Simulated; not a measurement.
# What other settings do to the phonons of GeCl2 monolayer (1T), part 2 of 2

Which inputs matter for the phonons of GeCl2 monolayer (1T), and which break the run?

DFT PBE, scalar-relativistic, plane waves, PAW; PAW set soft_1.

So far, highest frequency on the path or at a solved wavevector (cm⁻¹): step 3 (response at finite wavevector) 247.

## Step 5: Test: first element's mass doubled

The change under test: first element's mass doubled. Force constants stay, and frequencies scale with the masses. Against the base run the input also has a 2×2×1 q mesh, no typed dielectric and Born tensors and a 10×10×1 k mesh.

This step: DFT PBE, scalar-relativistic, plane waves, PAW; PAW set soft_1.

The input, input.yaml:

```yaml
crystal:
  lattice:
    - [3.9388706285, 0.0, 0.0]
    - [-1.9694353142, 3.4111620265, 0.0]
    - [0.0, 0.0, 29.2]
  atoms:
    - { symbol: Ge, position: [0.0, 0.0, 0.3424657534] }
    - { symbol: Cl, position: [0.3333333333, 0.6666666667, 0.3928477718] }
    - { symbol: Cl, position: [0.6666666667, 0.3333333333, 0.2920837351] }
  periodic: [true, true, false]
kpoints:
  mp_grid: { grid: [10, 10, 1] }
hamiltonian:
  xc: pbe
  pseudopotentials: { kind: paw, paw: { folder: soft_1 } }
scf:
  occupations: { method: fixed }
output:
  eigenvalues: true
phonons:
  method: dfpt
  qmesh: [2, 2, 1]
  temperatures: { t_max: 1000, t_step: 50 }
  qpath:
    path:
      - [0.0, 0.0, 0.0]
      - [0.5, 0.0, 0.0]
      - [0.33333333, 0.33333333, 0.0]
      - [0.0, 0.0, 0.0]
    npoints: 10
  masses: [{ species: Ge, mass: 145.26 }]
```

The run is started by

```bash
$ dft run input.yaml --threads 8 --pin off --max-ram 16384MiB --backend cpu --events-out ev --progress --plain --runs-dir out
```

Numbers of over 12 decimals in the logs are rounded to 6 here.

Output:

```text
[...]
Crystal: 3 atoms, lattice volume = 392.335 Å³
Basis set: ecut = 420 eV, 7789 PW (Γ), exchange–correlation on 54×54×400 points (8 copies of the dense FFT grid, shifted against one another)
Bands: 18, of which v1, the nominal top of the filled ones, is band 14 counted from 1 (13 counted from 0)
Symmetry: 12 space group operations
k-points: 14 of 100 (irreducible under 6 space group operations, time reversal used)
[...]
SCF iter   1: F=—  HF=-6456.736867 eV  |F-HF|=—  |Δ(HF+E_count)|=         —  Δρ=1.33e-2  dr2=1.59e0  ethr=3.10e-3  ⟨swp⟩=6.4  Hψ=1407  notcnv=0  defer=24
[...]
SCF iter  10: F=-6456.297938 eV  HF=-6456.297938 eV  |F-HF|=9.09e-12  |Δ(HF+E_count)|=  1.09e-10  Δρ=3.19e-8  dr2=2.57e-12  ethr=1.00e-12  ⟨swp⟩=20.9  Hψ=2772  notcnv=0
SCF 1 converged in 10 iterations: F = -6456.297938 eV  dr2 = 2.57e-12
[...]
SCF converged after 10 iterations
Free energy (F): -6456.297938 eV
[...]
Internal energy: -6456.297938 eV  (E = F + TS)
E sigma→0 (E₀):  -6456.297938 eV
Fermi energy:    -7.052105 eV
[...]
--- Band table (eV; the first three rows and the last of 14) ---
  k-point 0: bands = [... 10 lower, -8.7256, -8.7256, -8.6816, -7.6798, -4.4175, -3.0004, -3.0004, -0.4790]
  k-point 1: bands = [... 10 lower, -8.8621, -8.6711, -8.6306, -7.4355, -4.1286, -3.0753, -2.8972, -0.3023]
  k-point 2: bands = [... 10 lower, -9.2028, -8.6593, -8.6031, -7.2106, -3.7114, -2.8836, -2.6545, -0.0066]
  k-point 13: bands = [... 10 lower, -9.9935, -8.8096, -8.6750, -7.0521, -2.4487, -2.3922, -2.0351, 1.5879]
[...]
ASR residual: 3.520e-5 → 0.000e0 eV/Å²; symmetrization residual: 5.276e-6 eV/Å²
[...]
ASR residual per site (eV/Å²): 8.50e-6 3.17e-5 3.52e-5
  Γ frequencies (cm⁻¹): -24.72 -24.72 0.00 0.00 0.00 148.53 148.53 189.14 213.93
--- Phonons (arbitrary-q DFPT): 2 irreducible q on the 2×2×1 mesh ---
[...]
interpolated dispersion: 31 rows × 9 modes
[...]
```

It took 47 s on 8 threads of Arm Neoverse V2, shared host; peak memory 1.5 GiB; 5.8 min of CPU time.

Numbers from this step:

* gap on the k-mesh: 2.635 eV
* sum-rule residual before enforcement: 3.52e-5 eV/Å²
* lowest frequency on the path: -73.27 cm⁻¹
* highest frequency on the path or at a solved wavevector: 213.9 cm⁻¹
* highest optical mode at the zone centre (no LO-TO term): 213.9 cm⁻¹
* lowest optical zone-centre mode: -24.72 cm⁻¹
* lowest mode on the q mesh (acoustic modes at Γ apart): -73.27 cm⁻¹

Frequencies (cm⁻¹) solved at each irreducible wavevector; negative means imaginary. Frequencies by wavevector, by row:

```csv
q in reciprocal lattice units,star,mode 1,mode 2,mode 3,mode 4,mode 5,mode 6,mode 7,mode 8,mode 9
0 0 0,1,-24.7,-24.7,0,0,0,148.5,148.5,189.1,213.9
0 -0.5 0,3,-73.3,-67,42.3,60,93.1,137.6,155.8,176.4,194.5
```

With first element's mass doubled the lowest optical mode at Γ goes from -28.5 to -24.7 cm⁻¹ and the highest from 246.5 to 213.9 cm⁻¹.

## Step 6: Test: Gaussian smearing 0.01 eV

The change under test: Gaussian smearing 0.01 eV. Smearing changes how the states near the Fermi level or the gap screen a displacement. Against the base run the input also has a 2×2×1 q mesh, no typed dielectric and Born tensors and a 10×10×1 k mesh.

input.yaml, as its differences from that of step 5:

```diff
@@ -16,3 +16,3 @@
 scf:
-  occupations: { method: fixed }
+  occupations: { method: gaussian, width: 0.01 }
 output:
@@ -30,2 +30 @@
     npoints: 10
-  masses: [{ species: Ge, mass: 145.26 }]
```

Output:

```text
[...]
Crystal: 3 atoms, lattice volume = 392.335 Å³
Basis set: ecut = 420 eV, 7789 PW (Γ), exchange–correlation on 54×54×400 points (8 copies of the dense FFT grid, shifted against one another)
Bands: 18, of which v1, the nominal top of the filled ones, is band 14 counted from 1 (13 counted from 0)
Symmetry: 12 space group operations
k-points: 14 of 100 (irreducible under 6 space group operations, time reversal used)
[...]
SCF iter   1: F=—  HF=-6456.735627 eV  |F-HF|=—  |Δ(HF+E_count)|=         —  Δρ=1.34e-2  dr2=1.62e0  ethr=3.10e-3  ⟨swp⟩=11.5  Hψ=1960  notcnv=0
[...]
SCF iter  10: F=-6456.297938 eV  HF=-6456.297938 eV  |F-HF|=2.55e-11  |Δ(HF+E_count)|=  9.82e-11  Δρ=3.05e-8  dr2=1.22e-12  ethr=1.00e-12  ⟨swp⟩=9.4  Hψ=2000  notcnv=0
SCF 1 converged in 10 iterations: F = -6456.297938 eV  dr2 = 1.22e-12
[...]
WARN: eigensolver did not converge in 14 slots of this pass, the one above among them; of largest residual over every band (k=10): 1 band(s) unlocked (lowest unlocked band 17, counted from 0; max residual 4.77e-1 eV among the unlocked bands, 4.77e-1 eV over every band); of lowest unlocked band (k=0): band 17
[...]
SCF converged after 10 iterations
Free energy (F): -6456.297938 eV
[...]
Internal energy: -6456.297938 eV  (E = F + TS)
E sigma→0 (E₀):  -6456.297938 eV
Fermi energy:    -5.734758 eV
[...]
--- Band table (eV; the first three rows and the last of 14) ---
  k-point 0: bands = [... 10 lower, -8.7256, -8.7256, -8.6816, -7.6798, -4.4175, -3.0004, -3.0004, -0.4790]
  k-point 1: bands = [... 10 lower, -8.8621, -8.6711, -8.6306, -7.4355, -4.1286, -3.0753, -2.8972, -0.3023]
  k-point 2: bands = [... 10 lower, -9.2028, -8.6593, -8.6031, -7.2106, -3.7114, -2.8836, -2.6545, -0.0066]
  k-point 13: bands = [... 10 lower, -9.9935, -8.8096, -8.6750, -7.0521, -2.4487, -2.3922, -2.0351, 1.5879]
[...]
ASR residual: 4.530e-5 → 0.000e0 eV/Å²; symmetrization residual: 5.274e-6 eV/Å²
[...]
ASR residual per site (eV/Å²): 4.53e-5 1.30e-5 1.38e-5
  Γ frequencies (cm⁻¹): -28.48 -28.48 0.00 0.00 0.00 148.53 148.53 189.14 246.53
--- Phonons (arbitrary-q DFPT): 2 irreducible q on the 2×2×1 mesh ---
[...]
interpolated dispersion: 31 rows × 9 modes
[...]
```

The job ended after 47 s (8 threads; peak memory 1.5 GiB).

This step gave:

```yaml
sum_rule_residual_before_enforcement: 4.53e-5 eV/Å²
lowest_frequency_on_the_path: -79.61 cm⁻¹
highest_frequency_on_the_path_or_at_a_solved_wavevector: 246.5 cm⁻¹
highest_optical_mode_at_the_zone_centre_no_lo_to_term: 246.5 cm⁻¹
lowest_optical_zone_centre_mode: -28.48 cm⁻¹
lowest_mode_on_the_q_mesh_acoustic_modes_at_gamma_apart: -79.61 cm⁻¹
```

Frequencies (cm⁻¹) solved at each irreducible wavevector; negative means imaginary. Frequencies by wavevector, by row:

```csv
q in reciprocal lattice units,star,mode 1,mode 2,mode 3,mode 4,mode 5,mode 6,mode 7,mode 8,mode 9
0 0 0,1,-28.5,-28.5,0,0,0,148.5,148.5,189.1,246.5
0 -0.5 0,3,-79.6,-78.4,55.2,72.6,109.8,137.6,155.8,194.5,211.2
```

Without the LO-TO term. Patterns of degenerate modes are one choice out of their space. The modes at Γ (shares of kinetic energy by element, %) (negative means imaginary):

```csv
mode,frequency (cm⁻¹),symmetry,Ge %,Cl %
1,-28.5,Eu,49,51
2,-28.5,Eu,49,51
3,0.0,acoustic,51,49
4,0.0,acoustic,51,49
5,0.0,acoustic,51,49
6,148.5,Eg,0,100
7,148.5,Eg,0,100
8,189.1,A1g,0,100
9,246.5,A2u,49,51
```

With Gaussian smearing 0.01 eV the modes at Γ move by less than 0.1 cm⁻¹. The gap is many times the width, so the smearing changes the occupations by next to nothing.

## Step 7: Outcome

- highest optical mode at the zone centre (no LO-TO term), base: 247 cm⁻¹
- lowest optical zone-centre mode, base: -28.5 cm⁻¹
- highest optical mode at the zone centre (no LO-TO term), first element's mass doubled: 214 cm⁻¹
- lowest optical zone-centre mode, first element's mass doubled: -24.7 cm⁻¹
- highest optical mode at the zone centre (no LO-TO term), Gaussian smearing 0.01 eV: 247 cm⁻¹
- lowest optical zone-centre mode, Gaussian smearing 0.01 eV: -28.5 cm⁻¹

**Reading.** With Anderson mixing at beta 1.5 the run was refused at the start: mixing far too strong. With first element's mass doubled the lowest optical mode at Γ goes from -28.5 to -24.7 cm⁻¹ and the highest from 246.5 to 213.9 cm⁻¹. With Gaussian smearing 0.01 eV the modes at Γ move by less than 0.1 cm⁻¹. The gap is many times the width, so the smearing changes the occupations by next to nothing. The base run itself has imaginary modes: it ran to its end, but the structure is not a minimum. In a sheet or slab the interpolated bending branch near Γ is rough, since the rotational sum rule isn't imposed. Dielectric tensors refer to the cell with its vacuum. The starting cell was built on a prototype and not taken from a measurement. These are harmonic frequencies at zero temperature: anharmonic shifts, linewidths and thermal expansion are left out.

[Logs are printed without paths, hosts, clocks, repeated set-up lines and the standing remarks that a program may print on its own settings, such as how far it seeks lower states.]

[Hosts, paths, dates, database ids (printed as entryN), source tags and the programs' standing remarks are cut or masked in the printed files.]
